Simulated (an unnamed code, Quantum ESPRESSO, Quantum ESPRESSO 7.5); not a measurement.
# Band edges of 1T-HfTe2, 1 layer under strain

Wanted: deformation of the bands of 1T-HfTe2, 1 layer, driven from Python.

Calculated with Quantum ESPRESSO 7.5; plane-wave DFT, PBE, GBRV ultrasoft pseudopotentials (geometry by the unnamed code with PAW datasets; geometry under PBE).

### 1. Starting point

The cell holds 3 atoms: 2 Te and 1 Hf. Cell: a = 3.970 Å, b = 3.970 Å, c = 18.793 Å, α = 90.0°, β = 90.0°, γ = 120.0°. It derives from HfTe2. Vacuum lies along c.

### 2. Relaxation with the unnamed code

A relaxation in the unnamed code fixes the structure of this slab for the runs on it.

File input.yaml:

```yaml
crystal:
  lattice:
    - [3.97, 0.0, 0.0]
    - [-1.985, 3.438120853, 0.0]
    - [0.0, 0.0, 18.7931473299]
  atoms:
    - { symbol: Te, position: [0.6666666667, 0.3333333333, 0.399081637] }
    - { symbol: Hf, position: [0.0, 0.0, 0.5] }
    - { symbol: Te, position: [0.3333333333, 0.6666666667, 0.600918363] }
kpoints:
  mp_grid: { grid: [12, 12, 1] }
hamiltonian:
  xc: pbe
scf:
  occupations: { method: fermi_dirac, width: 0.05 }
  convergence: { dr2_threshold: 1.0e-08 }
efield:
  axis: 3
  dipole_correction: true
  ramp_position: 0.97
  ramp_width: 0.04
relax:
  f_tol: 0.01
  cell: { fix: [c, alpha, beta] }
output:
  write_potential: true
  write_density: true
  volumetric_format: npy
```

Run with:

```bash
$ dft run input.yaml --threads 4 --pin off --max-ram 8192MiB --backend cpu --events-out ev --progress --plain --runs-dir out
```

Numbers of over 12 decimals in the logs are rounded to 6 here.

The log of the run:

```text
Warning: relax.cell: scf.convergence.dr2_threshold = 1e-8 eV is looser than the 3e-10 eV advised for a relaxation that steers and ends on the stress (1e-10 eV for each atom of the cell: 3). What an SCF threshold leaves in a stress goes as its square root, and in the free energy as the threshold itself, and one threshold admits the most on a small cell: [figures from the program's tests cut] Set scf.convergence.dr2_threshold to 3e-10 eV or tighter. The threshold is an SCF's pass mark: one that does not reach it within its budget of iterations ends unconverged, or closes short of it on a stop that the run arms, and scf.convergence.dr2_threshold's page says what that costs each kind of run
Engine: dft, aarch64-unknown-linux-gnu
Pseudopotentials: kind: paw
Pseudopotential: Te, paw, valence charge 16, recommended cutoff 420 eV (normal), Te.paw
Pseudopotential: Hf, paw, valence charge 26, recommended cutoff 420 eV (normal), Hf.paw
Functional definition: PBE
  parameter kappa = 0.804
  parameter beta = 0.066725
  exchange = pbe_x(kappa = kappa, mu = beta*pi^2/3)
  correlation = pbe_c(beta = beta)
Crystal: 3 atoms, lattice volume = 256.514 Å³
Basis set: ecut = 420 eV, 5043 PW (Γ), exchange–correlation on 54×54×256 points (8 copies of the dense FFT grid, shifted against one another)
Bands: 35, of which v1, the nominal top of the filled ones, is band 29 counted from 1 (28 counted from 0)
Symmetry: 6 space group operations
k-points: 19 of 144 (time reversal used)
Non-local potential: Te, projectors of the file, l = 0: 2, l = 1: 2, l = 2: 2, l = 3: 2
Non-local potential: Hf, projectors of the file, l = 0: 3, l = 1: 2, l = 2: 2, l = 3: 3
PAW form: soft (Blöchl's): semilocal exchange-correlation on the pseudo side does not see the compensation charge
PAW one-centre angular grid: Te, 590 points (default); XC on 64 Gauss nodes
PAW one-centre angular grid: Hf, 590 points (default); XC on 64 Gauss nodes
Initial density: superposition of atomic densities (neutral atoms: chi_scale 0, normalization atom), corrected by the library's trained network
Initial wavefunctions: pseudopotential atomic-orbital guess
Functional: x = pbe(κ = 0.804, μ = 0.219515), c = pbe(β = 0.066725)
SCF iter   1: F=—  HF=-29683.612799 eV  |F-HF|=—  |Δ(HF+E_count)|=         —  Δρ=1.17e-3  dr2=1.53e-2  ethr=1.77e-3  p=-0.000 e·Å  D=-6.74e-6 V/Å  ΔV_dip=0.00 eV  dr2_dipole=3.01e-8  V_vac-E_F(+/−)=4.55/4.55 eV  ⟨swp⟩=8.9  Hψ=2947  notcnv=0  defer=1
efield: sawtooth ramp at fractional position 0.9700 (set: `efield.ramp_position`, or a place that a band, a saddle search or an elastic batch's reference lends), width 0.0400; the density the first Hamiltonian is built on has a dipole p = -0.000 e·Å; the dipole correction subtracts the counter field D = -6.74e-6 V/Å, which shifts the + side's vacuum level by +0.00 eV against the − side's; the planar-averaged density in the ramp window peaks in size at 1.2e-5 e/Å³
preconditioner: auto → LDOS  [insulator: Δε(μ)=0.118 eV  Ē_g=11.194 eV  σ=0.050 eV  W_gap=0.50  n_scr=54 (ndim 8)  ℏωp=12.7 eV  f_vac=0.615  D(μ)=0.86/eV (n_scr^D=4)  ε∞_Penn≈2.3  β→1.0]
SCF iter   2: F=—  HF=-29683.620696 eV  |F-HF|=—  |Δ(HF+E_count)|=   7.90e-3  Δρ=1.73e-3  dr2=5.45e-2  ethr=2.63e-5  p=-0.000 e·Å  D=-3.55e-5 V/Å  ΔV_dip=0.00 eV  dr2_dipole=2.22e-7  V_vac-E_F(+/−)=4.86/4.85 eV  ⟨swp⟩=3.0  Hψ=1578  notcnv=0  defer=16
SCF iter   3: F=—  HF=-29683.612159 eV  |F-HF|=—  |Δ(HF+E_count)|=   8.54e-3  Δρ=2.16e-4  dr2=2.82e-4  ethr=2.63e-5  p=0.000 e·Å  D=1.04e-5 V/Å  ΔV_dip=-0.00 eV  dr2_dipole=5.98e-10  V_vac-E_F(+/−)=4.68/4.68 eV  ⟨swp⟩=2.7  Hψ=1295  notcnv=0  defer=16
SCF iter   4: F=—  HF=-29683.612132 eV  |F-HF|=—  |Δ(HF+E_count)|=   2.73e-5  Δρ=8.38e-5  dr2=3.79e-5  ethr=4.87e-7  p=-0.000 e·Å  D=-2.07e-6 V/Å  ΔV_dip=0.00 eV  dr2_dipole=1.45e-9  V_vac-E_F(+/−)=4.68/4.68 eV  ⟨swp⟩=2.0  Hψ=1182  notcnv=0  defer=16
SCF iter   5: F=—  HF=-29683.612104 eV  |F-HF|=—  |Δ(HF+E_count)|=   2.80e-5  Δρ=2.42e-5  dr2=1.36e-6  ethr=6.53e-8  p=0.000 e·Å  D=4.94e-6 V/Å  ΔV_dip=-0.00 eV  dr2_dipole=5.09e-10  V_vac-E_F(+/−)=4.68/4.68 eV  ⟨swp⟩=2.0  Hψ=1181  notcnv=0  defer=16
SCF iter   6: F=—  HF=-29683.612170 eV  |F-HF|=—  |Δ(HF+E_count)|=   6.62e-5  Δρ=5.91e-6  dr2=1.76e-7  ethr=2.35e-9  p=0.000 e·Å  D=1.36e-6 V/Å  ΔV_dip=-0.00 eV  dr2_dipole=2.29e-11  V_vac-E_F(+/−)=4.68/4.68 eV  ⟨swp⟩=2.0  Hψ=1220  notcnv=0  defer=16
SCF iter   7: F=—  HF=-29683.612170 eV  |F-HF|=—  |Δ(HF+E_count)|=   1.00e-7  Δρ=2.62e-6  dr2=3.87e-8  ethr=3.03e-10  p=0.000 e·Å  D=2.26e-6 V/Å  ΔV_dip=-0.00 eV  dr2_dipole=5.47e-12  V_vac-E_F(+/−)=4.68/4.68 eV  ⟨swp⟩=2.1  Hψ=1105  notcnv=0  defer=16
SCF iter   8: F=-29683.612170 eV  HF=-29683.612170 eV  |F-HF|=9.91e-9  |Δ(HF+E_count)|=   5.22e-8  Δρ=6.40e-7  dr2=5.93e-10  ethr=1.72e-11  p=0.000 e·Å  D=1.84e-6 V/Å  ΔV_dip=-0.00 eV  dr2_dipole=7.65e-13  V_vac-E_F(+/−)=4.68/4.68 eV  ⟨swp⟩=8.7  Hψ=3981  notcnv=0
SCF 1 converged in 8 iterations: F = -29683.612170 eV  dr2 = 5.93e-10
  greatest PAW one-centre occupation: 0.998 electrons in one spin orbital (limit 2), on the Hf atom at site 1 (counted from 0), in its partial waves of l = 3
relax step   1: F+E_penalty+E_count = -29683.61217005 eV  Δ(F+E_penalty+E_count) = +0.000e0 eV  max|allowed force component| = 9.931e-1 eV/Å  Δτ_max = 0.0000 Å  P = -1.465 GPa  Ω = 256.514 Å³  fix = [c, alpha, beta]  reactions: c -2.353 GPa  (8 SCF iters, accepted)
Crystal: 3 atoms, lattice volume = 255.724 Å³
Initial density: handed on by an earlier stage of this run
Initial wavefunctions: those handed on with the density
iter 1 solved again at ethr=3.61e-4 eV; its pass at ethr=3.10e-3 eV (dr2=2.09e-1 eV) is discarded
SCF iter   1: F=—  HF=-29683.717876 eV  |F-HF|=—  |Δ(HF+E_count)|=         —  Δρ=5.45e-3  dr2=2.13e-1  ethr=3.61e-4  p=0.000 e·Å  D=3.45e-6 V/Å  ΔV_dip=-0.00 eV  dr2_dipole=6.03e-14  V_vac-E_F(+/−)=4.85/4.85 eV  ⟨swp⟩=1.7  Hψ=3150  notcnv=0
efield: sawtooth ramp at fractional position 0.9700 (set: `efield.ramp_position`, or a place that a band, a saddle search or an elastic batch's reference lends), width 0.0400; the density the first Hamiltonian is built on has a dipole p = 0.000 e·Å; the dipole correction subtracts the counter field D = 3.45e-6 V/Å, which shifts the + side's vacuum level by -0.00 eV against the − side's; the planar-averaged density in the ramp window peaks in size at 3.1e-6 e/Å³
[...]
SCF iter   6: F=—  HF=-29683.735948 eV  |F-HF|=—  |Δ(HF+E_count)|=   7.14e-5  Δρ=1.16e-5  dr2=2.97e-7  ethr=5.05e-9  p=-0.000 e·Å  D=-4.86e-6 V/Å  ΔV_dip=0.00 eV  dr2_dipole=1.02e-11  V_vac-E_F(+/−)=4.74/4.74 eV  ⟨swp⟩=2.5  Hψ=1271  notcnv=0  defer=1
SCF iter   7: F=—  HF=-29683.735949 eV  |F-HF|=—  |Δ(HF+E_count)|=   2.81e-7  Δρ=4.33e-6  dr2=2.46e-8  ethr=5.12e-10  p=-0.000 e·Å  D=-4.24e-6 V/Å  ΔV_dip=0.00 eV  dr2_dipole=1.79e-12  V_vac-E_F(+/−)=4.74/4.74 eV  ⟨swp⟩=2.0  Hψ=1215  notcnv=0  defer=1
SCF iter   8: F=-29683.735949 eV  HF=-29683.735949 eV  |F-HF|=1.26e-8  |Δ(HF+E_count)|=   7.48e-9  Δρ=1.26e-6  dr2=2.06e-9  ethr=1.72e-11  p=-0.000 e·Å  D=-4.41e-6 V/Å  ΔV_dip=0.00 eV  dr2_dipole=2.93e-14  V_vac-E_F(+/−)=4.74/4.74 eV  ⟨swp⟩=9.4  Hψ=4425  notcnv=0
SCF 3 converged in 8 iterations: F = -29683.735949 eV  dr2 = 2.06e-9
relax step   3: F+E_penalty+E_count = -29683.73594865 eV  Δ(F+E_penalty+E_count) = -5.239e-2 eV  max|allowed force component| = 5.251e-2 eV/Å  Δτ_max = 0.0745 Å  P = -0.077 GPa  Ω = 257.733 Å³  energy of the carried Pulay correction = -7.467e-5 eV  fix = [c, alpha, beta]  reactions: c -0.117 GPa  (8 SCF iters, accepted)
[...]
relax step   4: F+E_penalty+E_count = -29683.73626462 eV  Δ(F+E_penalty+E_count) = -3.160e-4 eV  max|allowed force component| = 3.022e-3 eV/Å  Δτ_max = 0.0058 Å  P = -0.003 GPa  Ω = 257.768 Å³  energy of the carried Pulay correction = -7.682e-5 eV  fix = [c, alpha, beta]  reactions: c -0.007 GPa  (6 SCF iters, accepted)
Initial wavefunctions: pseudopotential atomic-orbital guess (no wavefunctions were taken with the density)
iter 1 solved again at ethr=7.15e-7 eV; its pass at ethr=3.10e-3 eV (dr2=4.15e-4 eV) is discarded
SCF iter   1: F=—  HF=-29683.735461 eV  |F-HF|=—  |Δ(HF+E_count)|=         —  Δρ=4.80e-5  dr2=1.29e-7  ethr=7.15e-7  p=-0.000 e·Å  D=-4.07e-6 V/Å  ΔV_dip=0.00 eV  dr2_dipole=7.93e-12  V_vac-E_F(+/−)=4.75/4.75 eV  ⟨swp⟩=3.9  Hψ=4535  notcnv=0
efield: sawtooth ramp at fractional position 0.9700 (set: `efield.ramp_position`, or a place that a band, a saddle search or an elastic batch's reference lends), width 0.0400; the density the first Hamiltonian is built on has a dipole p = -0.000 e·Å; the dipole correction subtracts the counter field D = -4.07e-6 V/Å, which shifts the + side's vacuum level by +0.00 eV against the − side's; the planar-averaged density in the ramp window peaks in size at 4.3e-6 e/Å³
eigensolver tolerance schedule: the retry pair's looser diagonalisation over-reported the residual by 3210.97 of it (diagonalisation noise at 2.86 of the residual, at the tolerance the schedule requests for it); recorded, not acted on — ethr = c·dr2/N_el stays at c = 1.0e-1
preconditioner: auto → LDOS  [metal: Δε(μ)=0.059 eV  Ē_g=11.351 eV  σ=0.050 eV  W_gap=0.27  n_scr=54 (ndim 8)  ℏωp=12.7 eV  f_vac=0.627  D(μ)=0.95/eV (n_scr^D=4)  β→1.0]
SCF iter   2: F=—  HF=-29683.736347 eV  |F-HF|=—  |Δ(HF+E_count)|=   8.85e-4  Δρ=3.64e-6  dr2=3.02e-8  ethr=2.23e-10  p=-0.000 e·Å  D=-3.41e-6 V/Å  ΔV_dip=0.00 eV  dr2_dipole=2.51e-11  V_vac-E_F(+/−)=4.75/4.75 eV  ⟨swp⟩=3.8  Hψ=1720  notcnv=0
SCF iter   3: F=—  HF=-29683.736342 eV  |F-HF|=—  |Δ(HF+E_count)|=   4.47e-6  Δρ=2.45e-6  dr2=2.16e-8  ethr=1.72e-11  p=-0.000 e·Å  D=-4.32e-6 V/Å  ΔV_dip=0.00 eV  dr2_dipole=2.53e-12  V_vac-E_F(+/−)=4.75/4.75 eV  ⟨swp⟩=13.3  Hψ=4958  notcnv=0
SCF iter   4: F=-29683.736347 eV  HF=-29683.736346 eV  |F-HF|=1.12e-6  |Δ(HF+E_count)|=   3.32e-6  Δρ=1.09e-6  dr2=2.79e-9  ethr=1.72e-11  p=-0.000 e·Å  D=-4.27e-6 V/Å  ΔV_dip=0.00 eV  dr2_dipole=2.30e-12  V_vac-E_F(+/−)=4.75/4.75 eV  ⟨swp⟩=7.6  Hψ=4140  notcnv=0
SCF 5 converged in 4 iterations: F = -29683.736347 eV  dr2 = 2.79e-9
relax step   5: F+E_penalty+E_count = -29683.73634665 eV  Δ(F+E_penalty+E_count) = -8.203e-5 eV  max|allowed force component| = 3.030e-3 eV/Å  Δτ_max = 0.0000 Å  P = -0.002 GPa  Ω = 257.768 Å³  fix = [c, alpha, beta]  reactions: c -0.007 GPa  stress off target by 4.19e-4 GPa on what of the cell is left free  SCF on the basis re-selected at this cell (its energy is not comparable with the rows above)  (4 SCF iters)
basis re-selected at this cell: Δ(F+E_penalty+E_count) = -8.203e-5 eV, ΔP = +0.001 GPa vs the last step (what re-selecting the basis moved, of the pressure what is left beyond the Pulay correction that the steps carried, after the strain that the cell walked since its last selection, with what the two solves' SCF thresholds leave and, on support functions, any second-order correction that the steps lacked; it is no m [...]
WARN: The input density's exchange-correlation potential varies sharply where the density is thin. Do not read a vacuum level from v_tot or v_xc, or from such a field of the output density. On a cell that repeats whose density bears no net charge and no dipole along the vacuum's axis use v_es (v_loc + v_h of the components); under efield.dipole_correction with no amplitude use v_es + v_field, which holds any external [...]
SCF converged after 4 iterations
Free energy (F): -29683.736347 eV
Harris-Foulkes:  -29683.736346 eV  (|F-HF|=1.12e-6)
Internal energy: -29683.729198 eV  (E = F + TS)
E sigma→0 (E₀):  -29683.732772 eV
Entropy (-TS):   -0.007149 eV (-2.383 meV/atom)
Fermi energy:    0.882756 eV
Dipole field:    D = -0.000002 V/Å  (p = -0.000004 e·Å, saw-weighted, corrected)
Work function:   Φ+ = 4.7468 eV   Φ− = 4.7468 eV
Levels:          The Fermi level and band energies are counted from a zero that moves with the ramp; work functions are not
--- Per-component energies (eV) ---
  E_band       = -1246.356928
  E_kinetic    = 780.469751
  E_local      = -46669.368079  (includes V_loc(G=0)·N_el)
  E_nonlocal   = -1864.553601
  E_hartree    = 23157.172613
  E_xc         = -547.181142
  E_vxc        = -472.562604  (∫ρ·V_xc dr)
  E_paw        = -16251.475157  (= ΣΔE_a)
  E_vpaw       = 665.304590  (= ΣTr[D̂ρ^β])
  E_aug_tail   = -0.000400  (compensation charges beyond the density's cutoff)
  E_efield     = 0.000000  (sawtooth field / dipole correction)
  E_vefield    = 0.000027  (∫n·V_field dr)
  E_ewald      = 11711.206818
  E_smearing   = -0.007149  (= −TS)
  E_closure    = 0.000000  (closes the sum)
  Σ components = -29683.736347   (vs F -29683.736347, Δ=0.00e0)
--- Forces (eV/Å), atoms counted from 1 ---
  atom   1  Te    -0.00000000    -0.00000000     0.00302803
  atom   2  Hf     0.00000000     0.00000000     0.00000178
  atom   3  Te     0.00000000     0.00000000    -0.00303027
  max |Σ_I F_I| component: 4.62e-7 eV/Å
--- Stress (GPa, compression-positive) ---
        0.000419       0.000000      -0.000000
        0.000000       0.000419       0.000000
       -0.000000       0.000000      -0.006746
  P = ⅓ Tr σ = -0.0020 GPa (-0.020 kbar)
--- Band table (eV; the first three rows and the last of 19) ---
  k-point 0: bands = [... 25 lower, -1.1803, -0.5247, 1.1918, 1.1918, 1.7854, 1.7854, 1.8753, 4.6321, ... 2 higher]
  k-point 1: bands = [... 25 lower, -1.1590, -0.3061, 0.4182, 0.8285, 1.7601, 2.1489, 2.2526, 4.4767, ... 2 higher]
  k-point 2: bands = [... 25 lower, -1.1161, -0.7330, -0.1193, 0.3547, 1.5617, 2.6049, 2.6304, 4.0463, ... 2 higher]
  k-point 18: bands = [... 25 lower, -2.7239, -1.6168, -1.2970, -1.2970, 2.3879, 2.9290, 2.9290, 4.6474, ... 2 higher]
--- Relaxed structure (4 steps of the walk, 4 accepted, 1 SCFs on fresh bases) ---
  F+E_penalty+E_count = -29683.73634665 eV   max|allowed force component| = 3.030e-3 eV/Å   (the final SCF, on the basis selected at the relaxed cell)
  cell:  # Å, volume = 257.7677 Å³
    - [3.979690, 0, 0]
    - [-1.989845, 3.446512, 0]
    - [0, 0, 18.7931473299]
  atoms:
    - { symbol: Te, position: [0.666667, 0.333333, 0.405798] }
    - { symbol: Hf, position: [0, 0, 0.500000] }
    - { symbol: Te, position: [0.333333, 0.666667, 0.594202] }
```

Run time: 15 s. Hardware: 4 threads of Arm Neoverse V2, shared host; peak memory 0.6 GiB; 59 s of CPU time.

Relaxation path:

```
step  energy less that of the first step (eV)  largest force component (eV/Å)  pressure (GPa)  volume (Å³)
   1                                   0.0000                          0.9931           -1.46       256.51
   2                                  -0.0714                          0.6982            1.14       255.72
   3                                  -0.1238                          0.0525           -0.08       257.73
   4                                  -0.1241                          0.0030            0.00       257.77
  5*                                  -0.1242                          0.0030            0.00       257.77
```

Relaxation steps marked * repeat the geometry before them on a plane-wave basis chosen anew for their cell, so energy and pressure can jump there.

```csv
cell as run,before,after,change
a (Å),3.970,3.980,+0.2 %
b (Å),3.970,3.980,+0.2 %
```

The atoms that moved most (Å, along periodic axes as changes of fractional coordinates times the final cell, across vacuum about the mean position):

| atom | dx | dy | dz | length |
| --- | --- | --- | --- | --- |
| Te3 | 0.000 | 0.000 | -0.126 | 0.126 |
| Te1 | 0.000 | 0.000 | 0.126 | 0.126 |

The relaxed structure:

```xyz
3
Lattice="3.9797 0.0000 0.0000 -1.9898 3.4465 0.0000 0.0000 0.0000 18.7931" Properties=species:S:1:pos:R:3
Te    1.9898    1.1488    7.6262
Hf    0.0000    0.0000    9.3966
Te    0.0000    2.2977   11.1669
```

Numbers from this step:

| Item | Value |
| --- | --- |
| free energy | -29683.7363 eV |
| energy at zero smearing | -29683.7328 eV |
| smearing term TS | 0.007149 eV |
| Fermi energy | 0.8828 eV |
| symmetry operations | 6 |
| work function of the upper face | 4.747 eV |
| work function of the lower face | 4.747 eV |
| dipole along the normal | -3.52e-6 e·Å |

(Continued in part 2 of 2.)

[Logs are printed without paths, hosts, clocks, repeated set-up lines and the standing remarks that a program may print on its own settings, such as how far it seeks lower states.]

[Hosts, paths, dates, database ids (printed as entryN), source tags and the programs' standing remarks are cut or masked in the printed files.]

[Maps of the electrostatic potential energy from the unnamed code leave out the sawtooth potential of an applied field or a dipole correction, so their vacuum need not be flat; planar profiles and work functions include it.]
